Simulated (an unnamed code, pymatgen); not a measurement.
# Indexing a powder pattern

A single-phase powder gives the lines below with Cu Kα (mean) X-rays, λ = 1.54184 Å. Its formula is Zn3Br. Its calculated density is 5.65 g/cm³.

Simulated with pymatgen: kinematic powder X-ray diffraction, neutral independent atoms without anomalous dispersion, Lorentz-polarisation factor of an unpolarised beam without monochromator; isotropic B of 1.1 Å² (Br) and 1.05 Å² (Zn). Listed are lines of intensity 1 or more between 0° and 80°.

```csv
2θ (°),d (Å),I
35.924,2.4998,100.0
41.721,2.1649,47.5
60.477,1.5308,27.0
72.388,1.3055,28.3
76.162,1.2499,7.9
```

Find the lattice, the cell and the symmetry.

Take 1/d² = (2 sin θ/λ)² for each line. The values are whole multiples N of one number, 0.053340 Å⁻², so the metric is cubic with N = h² + k² + l².

| 2θ (°) | 1/d² (Å⁻²) | N | hkl | a = d√N (Å) |
| --- | --- | --- | --- | --- |
| 35.924 | 0.16002 | 3 | 111 | 4.3299 |
| 41.721 | 0.21336 | 4 | 200 | 4.3299 |
| 60.477 | 0.42673 | 8 | 220 | 4.3298 |
| 72.388 | 0.58675 | 11 | 311 | 4.3298 |
| 76.162 | 0.64008 | 12 | 222 | 4.3299 |

Cell: a = 4.3298 Å; volume 81.2 Å³.

A caution: the listed lines alone also index on a primitive cell 4 times smaller. The lines that need the cell above are too weak to be listed or lie outside the range, so it follows only from the chemistry or from better data.

In the true cell: In the true structure no condition holds for general hkl: the lattice is primitive. The space group sets no further condition on zones or rows. Absences alone leave P23, Pm-3, P432, P-43m and Pm-3m; intensities must choose among them. Among the listed lines only 111 and 311 break h+k+l=2n, so the primitive lattice rests on few lines. The listed lines don't settle it: they also obey conditions that the true group lacks (for one, hkl: h, k, l all odd or all even), since the lines that break them are weak, overlapped or out of range. Groups such as F23, Fm-3, F432, F-43m, Fm-3m, Pn-3, Pn-3m and Pa-3, each with conditions of its own, can't be excluded from this list.

Z = ρV/(1.6605 M) = 5.65 × 81.2/(1.6605 × 276.13) = 1.00, so Z = 1.

The pattern was computed from this structure, Zn3Br, Pm-3m (no. 221):

```csv
site,atom,x,y,z
1a,Br,0,0,0
3c,Zn,1/2,1/2,0
```

The structure is made up (other elements in a known structure type) and was relaxed with DFT (r2SCAN) in that symmetry; it need not be stable.

Run times and hardware (Zn3Br), all on 4 threads of AMD EPYC 7B13 (Zen 3), shared host:

| program | run | level | atoms | k-mesh | cutoff | wall time |
| --- | --- | --- | --- | --- | --- | --- |
| pymatgen | X-ray powder pattern | – | – | – | – | 1.4 s |
| unnamed code | cell relaxation | r2SCAN | 4 | 6×6×6 | 500 eV | 6.7 s |

[Logs are printed without paths, hosts, clocks, repeated set-up lines and the standing remarks that a program may print on its own settings, such as how far it seeks lower states.]

[A formula made up here can match a known compound.]
